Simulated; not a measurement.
# Simulated STM of Pd(110)-(3x1)-Au surface alloy, part 2 of 3

Aim: Tersoff-Hamann images and vacuum spectra of Pd(110)-(3x1)-Au surface alloy.

Plane-wave DFT, PBE, built-in PAW (the session's first sound run).

So far, work function, upper face (eV): step 2 (relaxing the slab) 4.90.

## 3. Band densities for the images

This step: plane-wave DFT, PBE, built-in PAW; Tersoff-Hamann images.

In the Tersoff-Hamann model the current follows the density of the states between the Fermi level and the bias, at the tip's place. That density is a faint tail, so the mesh is dense, empty bands are added and converged tightly, and narrow windows give the spectrum.

input.yaml reads:

```yaml
crystal:
  lattice:
    - [3.89, 0.0, 0.0]
    - [0.0, 8.2519361364, 0.0]
    - [0.0, 0.0, 22.8012907576]
  atoms:
    - { symbol: Pd, position: [0.0, 1.7e-09, 0.3727859133] }
    - { symbol: Pd, position: [0.0, 0.3333333317, 0.3727859133] }
    - { symbol: Pd, position: [0.0, 0.6666666667, 0.3727859133] }
    - { symbol: Pd, position: [0.5, 0.1666666667, 0.4331036692] }
    - { symbol: Pd, position: [0.5, 0.5000000017, 0.4331036692] }
    - { symbol: Pd, position: [0.5, 0.8333333317, 0.4331036692] }
    - { symbol: Pd, position: [0.0, 4.12516e-05, 0.4950694372] }
    - { symbol: Pd, position: [0.0, 0.3332920817, 0.4950694372] }
    - { symbol: Pd, position: [0.0, 0.6666666667, 0.4955398644] }
    - { symbol: Pd, position: [0.5, 0.1666666667, 0.5586846464] }
    - { symbol: Pd, position: [0.5, 0.4996656886, 0.5593645557] }
    - { symbol: Pd, position: [0.5, 0.8336676447, 0.5593645557] }
    - { symbol: Pd, position: [0.0, 0.0016022743, 0.6164856363] }
    - { symbol: Pd, position: [0.0, 0.331731059, 0.6164856363] }
    - { symbol: Au, position: [0.0, 0.6666666667, 0.6217840364] }
kpoints:
  mp_grid: { grid: [16, 8, 1] }
hamiltonian:
  xc: pbe
scf:
  occupations: { method: fermi_dirac, width: 0.05 }
  convergence: { dr2_threshold: 1.0e-09 }
  n_extra_bands: 30
efield:
  axis: 3
  dipole_correction: true
  ramp_position: 0.97
  ramp_width: 0.06
output:
  band_densities:
    - { e_range: [-0.2, 0] }
    - { e_range: [-0.7, 0] }
    - { e_range: [-1.5, 0] }
    - { e_range: [0, 0.2] }
    - { e_range: [0, 0.7] }
    - { e_range: [0, 1.5] }
    - { e_range: [-2.0, -1.8] }
    - { e_range: [-1.8, -1.6] }
    - { e_range: [-1.6, -1.4] }
    - { e_range: [-1.4, -1.2] }
    - { e_range: [-1.2, -1.0] }
    - { e_range: [-1.0, -0.8] }
    - { e_range: [-0.8, -0.6] }
    - { e_range: [-0.6, -0.4] }
    - { e_range: [-0.4, -0.2] }
    - { e_range: [0.2, 0.4] }
    - { e_range: [0.4, 0.6] }
    - { e_range: [0.6, 0.8] }
    - { e_range: [0.8, 1.0] }
    - { e_range: [1.0, 1.2] }
    - { e_range: [1.2, 1.4] }
    - { e_range: [1.4, 1.6] }
    - { e_range: [1.6, 1.8] }
    - { e_range: [1.8, 2.0] }
  band_residual_tolerance: 0.0001
  dos: { projected: true, e_range: [-5, 4] }
  write_potential: true
  write_density: true
  volumetric_format: npy
```

The run is started by

```console
$ dft run input.yaml --threads 4 --pin off --max-ram 6144MiB --backend cpu --events-out ev --progress --plain --runs-dir out
```

Numbers of over 12 decimals in the logs are rounded to 6 here.

Output:

```text
[...]
Crystal: 15 atoms, lattice volume = 731.922 Å³
Basis set: ecut = 420 eV, 14311 PW (Γ)
Bands: 166, of which v1, the nominal top of the filled ones, is band 136 counted from 1 (135 counted from 0)
Symmetry: 4 space group operations
[...]
k-points: 45 of 128
[...]
SCF iter   1: F=—  HF=-110763.445350 eV  |F-HF|=—  |Δ(HF+E_count)|=         —  Δρ=8.52e-3  dr2=2.85e0  ethr=1.77e-3  p=-0.006 e·Å  D=-1.48e-3 V/Å  ΔV_dip=0.03 eV  dr2_dipole=4.23e-1  V_vac-E_F(+/−)=4.65/4.62 eV  ⟨swp⟩=8.0  Hψ=32662  notcnv=0  defer=256
[...]
SCF iter  16: F=-110763.358205 eV  HF=-110763.358205 eV  |F-HF|=7.57e-10  |Δ(HF+E_count)|=   2.01e-9  Δρ=1.93e-7  dr2=6.15e-10  ethr=1.00e-12  p=-0.030 e·Å  D=-7.38e-3 V/Å  ΔV_dip=0.17 eV  dr2_dipole=5.99e-12  V_vac-E_F(+/−)=4.90/4.73 eV  ⟨swp⟩=20.9  Hψ=32439  notcnv=0
SCF 1 converged in 16 iterations: F = -110763.358205 eV  dr2 = 6.15e-10
[...]
WARN: The input density's exchange-correlation potential varies sharply where the density is thin. Do not read a vacuum level from v_tot or v_xc, or from such a field of the output density. On a cell that repeats whose density bears no net charge and no dipole along the vacuum's axis use v_es (v_loc + v_h of the components); under efield.dipole_correction with no amplitude use v_es + v_field, which holds any external [...]
SCF converged after 16 iterations
Free energy (F): -110763.358205 eV
[...]
Internal energy: -110763.083163 eV  (E = F + TS)
E sigma→0 (E₀):  -110763.220684 eV
Entropy (-TS):   -0.275042 eV (-18.336 meV/atom)
Fermi energy:    2.688007 eV
Dipole field:    D = -0.007377 V/Å  (p = -0.029838 e·Å, saw-weighted, corrected)
Work function:   Φ+ = 4.9010 eV   Φ− = 4.7328 eV
[...]
--- Band table (eV; the first three rows and the last of 45) ---
  k-point 0: bands = [... 132 lower, 2.5146, 2.5533, 2.5578, 2.5939, 2.7757, 2.8201, 2.8494, 2.8719, ... 26 higher]
  k-point 1: bands = [... 132 lower, 2.5009, 2.6097, 2.7464, 2.8085, 2.8293, 2.8731, 2.8917, 2.9034, ... 26 higher]
  k-point 2: bands = [... 132 lower, 2.5630, 2.6517, 2.7397, 2.7467, 2.7670, 2.9029, 2.9300, 2.9674, ... 26 higher]
  k-point 44: bands = [... 132 lower, 2.7300, 2.7632, 2.7735, 2.8224, 2.9411, 3.1250, 3.1744, 3.8501, ... 26 higher]
--- Band densities, each state counted as filled ---
  window                                       electrons  max residual (eV)  cut levels
  e_range: [-0.2, 0]                            7.109375             2.5e-6           0
  e_range: [-0.7, 0]                           26.234375             2.5e-6           0
  e_range: [-1.5, 0]                           52.312500             2.5e-6           0
  e_range: [0, 0.2]                             5.609375             1.6e-5           0
  e_range: [0, 0.7]                             8.578125             2.6e-5           0
  e_range: [0, 1.5]                            11.765625             2.8e-5           0
  e_range: [-2, -1.8]                           7.031250             2.2e-6           0
  e_range: [-1.8, -1.6]                         5.656250             2.0e-6           0
  e_range: [-1.6, -1.4]                         5.531250             1.8e-6           0
  e_range: [-1.4, -1.2]                         6.437500             1.8e-6           0
  e_range: [-1.2, -1]                           6.781250             1.8e-6           0
  e_range: [-1, -0.8]                           6.078125             2.2e-6           0
  e_range: [-0.8, -0.6]                         7.625000             2.1e-6           0
  e_range: [-0.6, -0.4]                         7.453125             2.2e-6           0
  e_range: [-0.4, -0.2]                         7.890625             2.3e-6           0
  e_range: [0.2, 0.4]                           1.562500             1.7e-5           0
  e_range: [0.4, 0.6]                           0.890625             2.6e-5           0
  e_range: [0.6, 0.8]                           0.812500             2.6e-5           0
  e_range: [0.8, 1]                             0.906250             2.1e-5           0
  e_range: [1, 1.2]                             0.875000             2.8e-5           0
  e_range: [1.2, 1.4]                           0.796875             1.3e-5           0
  e_range: [1.4, 1.6]                           0.609375             1.2e-5           0
  e_range: [1.6, 1.8]                           0.968750             1.7e-5           0
  e_range: [1.8, 2]                             0.703125             1.1e-5           0
```

Run time: 2.7 min. Hardware: 4 threads of Intel Xeon Platinum 8488C (Sapphire Rapids), shared host; peak memory 4.8 GiB.

The column dr2 measures how far the density is from self-consistency, as an energy; F and HF (Harris–Foulkes) agree once it is small.

This step gave:

- energy at zero smearing: -110763.2207 eV
- work function, upper face: 4.901 eV
- work function, lower face: 4.733 eV
- dipole along the normal: -0.02984 e·Å
- decay constant at -0.2 V: 1.310 Å⁻¹
- decay constant at -0.7 V: 1.303 Å⁻¹
- decay constant at -1.5 V: 1.304 Å⁻¹
- decay constant at +0.2 V: 1.161 Å⁻¹
- decay constant at +0.7 V: 1.097 Å⁻¹
- decay constant at +1.5 V: 1.099 Å⁻¹
- step between the vacuum levels: 0.1682 eV

Tip height over the top atom over a1 and a2. Constant current at the density 2.735e-05 e/Å^3, sample bias +0.7 V.

Ten even steps from '_' (3.85 Å) to '@' (4.14 Å), each cell a mean:
```
******++++++====----::::........::::----====++++++****
**********++++====----::::::::::::----====++++********
########****++++====----::::::::----====++++****######
%%%%%%######**++++====------------====++++**######%%%%
@@%%%%%%%%####****++======----======++****####%%%%%%%%
@@@@@@@@%%%%####****++++========++++****####%%%%@@@@@@
@@@@@@@@@@%%%%##****++++++====++++++****##%%%%@@@@@@@@
@@@@@@@@@@%%%%##****++++++====++++++****##%%%%@@@@@@@@
@@@@@@@@%%%%####**++++++========++++++**####%%%%@@@@@@
%%%%%%%%%%####**++++======----======++++**####%%%%%%%%
%%%%%%####****++++====------------====++++****####%%%%
########****++++==------::::::::------==++++****######
**********++++====--::::::::::::::::--====++++********
******++++++====----::::........::::----====++++++****
++++++++++====----::::............::::----====++++++++
++++++======----::::....________....::::----======++++
==========----::::....____________....::::----========
========----::::....________________....::::----======
========----::::....________________....::::----======
==========----::::....____________....::::----========
++++++======----::::....________....::::----======++++
++++++++++====----::::............::::----====++++++++
```
Columns: a1 from 0 to 0.963; rows upwards: a2 from 0 to 0.967.

Tip height over the top atom over a1 and a2. Constant current at the density 1.277e-03 e/Å^3, sample bias +1.5 V.

Ten even steps from '0' (2.19 Å) to '9' (2.72 Å), each cell a mean:
```
888776654432111123445667788
777766554321100112345566777
777766543211000011234566777
777766543211000011234566777
888776654321000012345667788
999887765432111123456778899
999988765432211223456788999
999988765432211223456788999
999887665432111123456678899
888776654321000012345667788
777766543210000001234566777
777766543211000011234566777
877776554321100112345567777
888777654432211223445677788
888877655433222233455677888
888877655433222233455677888
887776654432211223445667778
777766554322111122345566777
777766554332111123345566777
887776654432222223445667778
888877655433222233455677888
888877655433222233455677888
```
Columns: a1 from 0 to 0.963; rows upwards: a2 from 0 to 0.967.

Tip height over the top atom over a1 and a2. Constant current at the density 1.693e-06 e/Å^3, sample bias -0.2 V.

Ten even steps from '0' (3.73 Å) to '9' (4.17 Å), each cell a mean:
```
999998776544333344567789999
999988766544333344566788999
888887665543333334556678888
887776655433322333455667778
777766654433222233445666777
777766654433222233445666777
777766655433322333455666777
777766655433322333455666777
777766554433222233445566777
777766654433222233445666777
887776655433322333455667778
888887765543333334556778888
999988766544333344566788999
999998776544333344567789999
999988766543322334566788999
888877665432222223456677888
777766544321100112344566777
666655433210000001233455666
666655433210000001233455666
777766544321100112344566777
888887665432222223456678888
999988766543322334566788999
```
Columns: a1 from 0 to 0.963; rows upwards: a2 from 0 to 0.967.

Tip height over the top atom over a1 and a2. Constant current at the density 7.611e-04 e/Å^3, sample bias -1.5 V.

Values in Å, 12 rows by 16 columns, each cell a mean:
```
2.64 2.63 2.60 2.54 2.47 2.39 2.30 2.23 2.21 2.25 2.33 2.42 2.50 2.57 2.61 2.64
2.60 2.58 2.55 2.49 2.42 2.34 2.25 2.18 2.16 2.20 2.28 2.37 2.45 2.52 2.56 2.59
2.66 2.64 2.61 2.55 2.48 2.40 2.31 2.24 2.22 2.26 2.35 2.43 2.51 2.58 2.63 2.65
2.74 2.72 2.69 2.64 2.57 2.48 2.39 2.32 2.30 2.34 2.43 2.52 2.60 2.66 2.71 2.73
2.71 2.70 2.67 2.61 2.54 2.46 2.36 2.29 2.27 2.32 2.40 2.49 2.57 2.64 2.68 2.71
2.62 2.61 2.57 2.52 2.44 2.36 2.27 2.20 2.18 2.22 2.31 2.39 2.47 2.54 2.59 2.61
2.61 2.60 2.56 2.51 2.43 2.35 2.26 2.19 2.18 2.22 2.30 2.38 2.46 2.53 2.58 2.60
2.66 2.64 2.61 2.56 2.49 2.41 2.32 2.25 2.23 2.27 2.35 2.44 2.52 2.58 2.63 2.65
2.64 2.62 2.59 2.54 2.47 2.39 2.30 2.23 2.22 2.26 2.34 2.42 2.50 2.56 2.61 2.63
2.57 2.56 2.53 2.47 2.40 2.32 2.24 2.17 2.16 2.20 2.27 2.35 2.43 2.50 2.54 2.57
2.60 2.58 2.55 2.49 2.43 2.35 2.26 2.20 2.18 2.22 2.30 2.38 2.46 2.52 2.56 2.59
2.66 2.64 2.61 2.56 2.49 2.41 2.32 2.25 2.23 2.27 2.35 2.44 2.52 2.58 2.63 2.65
```
Columns: a1 from 0 to 0.963; rows upwards: a2 from 0 to 0.967.

Density over a1 and a2. Constant height 4 Å over the top atom, sample bias -1.5 V.

Values in units of 1e-5 e/Å³, 12 rows by 16 columns, each cell a mean:
```
1.8 1.8 1.7 1.6 1.5 1.4 1.3 1.2 1.2 1.2 1.3 1.4 1.5 1.7 1.8 1.8
1.9 1.8 1.8 1.6 1.5 1.4 1.3 1.2 1.2 1.2 1.3 1.4 1.6 1.7 1.8 1.9
2.1 2.0 1.9 1.8 1.6 1.5 1.4 1.3 1.3 1.3 1.4 1.5 1.7 1.8 2.0 2.0
2.2 2.2 2.1 1.9 1.8 1.6 1.5 1.4 1.4 1.4 1.5 1.7 1.8 2.0 2.1 2.2
2.2 2.1 2.0 1.9 1.7 1.6 1.4 1.3 1.3 1.4 1.5 1.6 1.8 2.0 2.1 2.2
2.0 1.9 1.8 1.7 1.6 1.4 1.3 1.2 1.2 1.3 1.4 1.5 1.6 1.8 1.9 2.0
1.9 1.8 1.7 1.6 1.5 1.4 1.3 1.2 1.2 1.2 1.3 1.4 1.5 1.7 1.8 1.8
1.8 1.8 1.7 1.6 1.5 1.4 1.3 1.2 1.2 1.2 1.3 1.4 1.5 1.7 1.8 1.8
1.8 1.8 1.7 1.6 1.4 1.3 1.2 1.2 1.2 1.2 1.3 1.4 1.5 1.6 1.7 1.8
1.7 1.7 1.6 1.5 1.4 1.3 1.2 1.1 1.1 1.1 1.2 1.3 1.4 1.5 1.6 1.7
1.7 1.7 1.6 1.5 1.4 1.3 1.2 1.1 1.1 1.2 1.2 1.3 1.5 1.6 1.7 1.7
1.8 1.8 1.7 1.6 1.5 1.3 1.2 1.2 1.2 1.2 1.3 1.4 1.5 1.6 1.7 1.8
```
Columns: a1 from 0 to 0.963; rows upwards: a2 from 0 to 0.967.

Table of local density of states 4 A over the top atom by energy, zero at the Fermi level; values in e/(Å³ eV):

| energy (eV) | mean over the cell | over Au (atom 15) | over Pd (atom 13) |
| --- | --- | --- | --- |
| -1.90 | 3.4e-6 | 8.3e-6 | 1.9e-6 |
| -1.70 | 5.3e-6 | 1.1e-5 | 3.7e-6 |
| -1.50 | 3.5e-6 | 4.3e-6 | 3.9e-6 |
| -1.30 | 6.4e-6 | 1.3e-5 | 4.9e-6 |
| -1.10 | 9.3e-6 | 1.5e-5 | 8.9e-6 |
| -0.90 | 1.2e-5 | 2.4e-5 | 1.1e-5 |
| -0.70 | 1.9e-5 | 2.1e-5 | 2.6e-5 |
| -0.50 | 1.1e-5 | 1.8e-5 | 1.3e-5 |
| -0.30 | 9.3e-6 | 1.2e-5 | 1.3e-5 |
| -0.10 | 8.5e-6 | 1.0e-5 | 1.3e-5 |
| 0.10 | 1.4e-5 | 2.2e-5 | 1.3e-5 |
| 0.30 | 6.0e-5 | 7.2e-5 | 6.6e-5 |
| 0.50 | 3.9e-5 | 6.0e-5 | 3.9e-5 |
| 0.70 | 3.3e-5 | 4.0e-5 | 4.0e-5 |
| 0.90 | 3.6e-5 | 3.4e-5 | 4.6e-5 |
| 1.10 | 3.6e-5 | 3.2e-5 | 4.5e-5 |
| 1.30 | 3.0e-5 | 3.6e-5 | 3.4e-5 |
| 1.50 | 2.2e-5 | 2.4e-5 | 2.7e-5 |
| 1.70 | 3.1e-5 | 3.6e-5 | 3.5e-5 |
| 1.90 | 2.0e-5 | 2.5e-5 | 2.4e-5 |

States from 0 to 0.2 eV. Table of planar mean of the window's density by height over the top atom:

```
height over the top atom (Å)  planar mean of the window's density (e/Å³)
                        1.50                                      8.6e-4
                        1.75                                      4.9e-4
                        2.00                                      2.8e-4
                        2.25                                      1.6e-4
                        2.50                                      8.8e-5
                        2.75                                      5.0e-5
                        3.00                                      2.8e-5
                        3.25                                      1.6e-5
                        3.50                                      8.8e-6
                        3.75                                      4.9e-6
                        4.00                                      2.8e-6
                        4.25                                      1.5e-6
                        4.50                                      8.6e-7
                        4.75                                      4.8e-7
                        5.00                                      2.7e-7
                        5.25                                      1.5e-7
                        5.50                                      8.5e-8
                        5.75                                      4.8e-8
                        6.00                                      2.7e-8
                        6.25                                      1.5e-8
                        6.50                                      8.7e-9
                        6.75                                      5.0e-9
                        7.00                                      2.9e-9
```

Projected DOS per atom over height of the atomic layer and energy from the Fermi level. Layers: Pd3 Pd3 Pd3 Pd3 Pd2Au from below.

Ten even steps from '_' (0.01 states/eV) to '@' (3.21 states/eV), each cell a mean:
```
__________
__________
__________
__________
__________
__________
__________
__________
__________
++++++==--
@@##**####
%%**==####
%%++******
%%--++--**
%%++++**##
##**##**##
++**++++**
**%%==****
::++====++
::**##++++
..++%%**==
__..::::::
```
Columns: height of the atomic layer (Å) from 8.5 to 14.1; rows upwards: energy from the Fermi level (eV) from -4.97 to 3.92.

Band density in the cb plane at fractional x = 0.000, with atoms of Pd and Au within 0.2 Å of it.

Values in Å⁻³, 12 rows by 16 columns, each cell a mean:
```
0.00 0.03 0.18 0.05 0.05 0.19 0.03 0.08 0.14 0.02 0.00 0.00 0.00 0.00 0.00 0.00
0.00 0.00 0.02 0.01 0.00 0.02 0.00 0.01 0.01 0.00 0.00 0.00 0.00 0.00 0.00 0.00
0.00 0.01 0.05 0.01 0.01 0.04 0.00 0.00 0.01 0.00 0.00 0.00 0.00 0.00 0.00 0.00
0.00 0.04 0.24 0.08 0.05 0.22 0.04 0.01 0.04 0.01 0.00 0.00 0.00 0.00 0.00 0.00
0.00 0.03 0.19 0.05 0.03 0.16 0.02 0.01 0.04 0.00 0.00 0.00 0.00 0.00 0.00 0.00
0.00 0.00 0.02 0.01 0.00 0.02 0.00 0.00 0.01 0.00 0.00 0.00 0.00 0.00 0.00 0.00
0.00 0.01 0.04 0.01 0.01 0.04 0.00 0.02 0.04 0.00 0.00 0.00 0.00 0.00 0.00 0.00
0.00 0.04 0.23 0.08 0.08 0.27 0.05 0.13 0.20 0.02 0.00 0.00 0.00 0.00 0.00 0.00
0.00 0.03 0.18 0.05 0.05 0.19 0.03 0.07 0.17 0.02 0.00 0.00 0.00 0.00 0.00 0.00
0.00 0.00 0.02 0.00 0.00 0.02 0.00 0.01 0.02 0.00 0.00 0.00 0.00 0.00 0.00 0.00
0.00 0.01 0.04 0.01 0.01 0.04 0.00 0.01 0.04 0.00 0.00 0.00 0.00 0.00 0.00 0.00
0.00 0.04 0.24 0.08 0.08 0.27 0.05 0.12 0.22 0.02 0.00 0.00 0.00 0.00 0.00 0.00
```
Columns run along c (16.0 Å, from fractional 0.27 to 0.97 of the cell), rows up along b (8.3 Å). Atoms in or near the plane, at fractional coordinates: Pd at (0.37, 0.00), Pd at (0.37, 0.33), Pd at (0.37, 0.67), Pd at (0.50, 0.00), Pd at (0.50, 0.33), Pd at (0.50, 0.67), Pd at (0.62, 0.00), Pd at (0.62, 0.33), Au at (0.62, 0.67).

Band density in the cb plane at fractional x = 0.000, with atoms of Pd and Au within 0.2 Å of it.

Values in units of 1e-1 Å⁻³, 12 rows by 16 columns, each cell a mean:
```
0.0 0.9 6.4 2.1 1.4 5.1 0.7 3.5 5.6 0.5 0.0 0.0 0.0 0.0 0.0 0.0
0.0 0.2 0.6 0.2 0.1 0.5 0.1 0.3 0.6 0.1 0.0 0.0 0.0 0.0 0.0 0.0
0.0 0.3 1.5 0.5 0.3 1.2 0.2 0.2 0.6 0.1 0.0 0.0 0.0 0.0 0.0 0.0
0.0 1.5 9.7 3.4 2.1 7.2 1.4 0.8 2.1 0.4 0.0 0.0 0.0 0.0 0.0 0.0
0.0 1.1 6.8 2.4 1.4 5.2 0.9 0.7 1.8 0.3 0.0 0.0 0.0 0.0 0.0 0.0
0.0 0.2 0.6 0.2 0.1 0.5 0.1 0.1 0.3 0.1 0.0 0.0 0.0 0.0 0.0 0.0
0.0 0.3 1.4 0.5 0.3 1.2 0.2 0.8 1.4 0.2 0.0 0.0 0.0 0.0 0.0 0.0
0.0 1.2 8.9 2.9 2.0 7.0 1.1 4.9 7.8 0.7 0.0 0.0 0.0 0.0 0.0 0.0
0.0 0.9 6.4 2.1 1.3 5.2 0.8 3.5 6.2 0.6 0.0 0.0 0.0 0.0 0.0 0.0
0.0 0.2 0.6 0.2 0.1 0.5 0.1 0.3 0.6 0.1 0.0 0.0 0.0 0.0 0.0 0.0
0.0 0.3 1.4 0.5 0.3 1.2 0.2 0.8 1.4 0.2 0.0 0.0 0.0 0.0 0.0 0.0
0.0 1.2 9.0 2.9 1.9 7.0 1.1 4.9 8.3 0.7 0.0 0.0 0.0 0.0 0.0 0.0
```
Columns run along c (16.0 Å, from fractional 0.27 to 0.97 of the cell), rows up along b (8.3 Å). Atoms in or near the plane, at fractional coordinates: Pd at (0.37, 0.00), Pd at (0.37, 0.33), Pd at (0.37, 0.67), Pd at (0.50, 0.00), Pd at (0.50, 0.33), Pd at (0.50, 0.67), Pd at (0.62, 0.00), Pd at (0.62, 0.33), Au at (0.62, 0.67).

[end of part 2 of 3]

[Logs are printed without paths, hosts, clocks, repeated set-up lines and the standing remarks that a program may print on its own settings, such as how far it seeks lower states.]

[Hosts, paths, dates, database ids (printed as entryN), source tags and the programs' standing remarks are cut or masked in the printed files.]
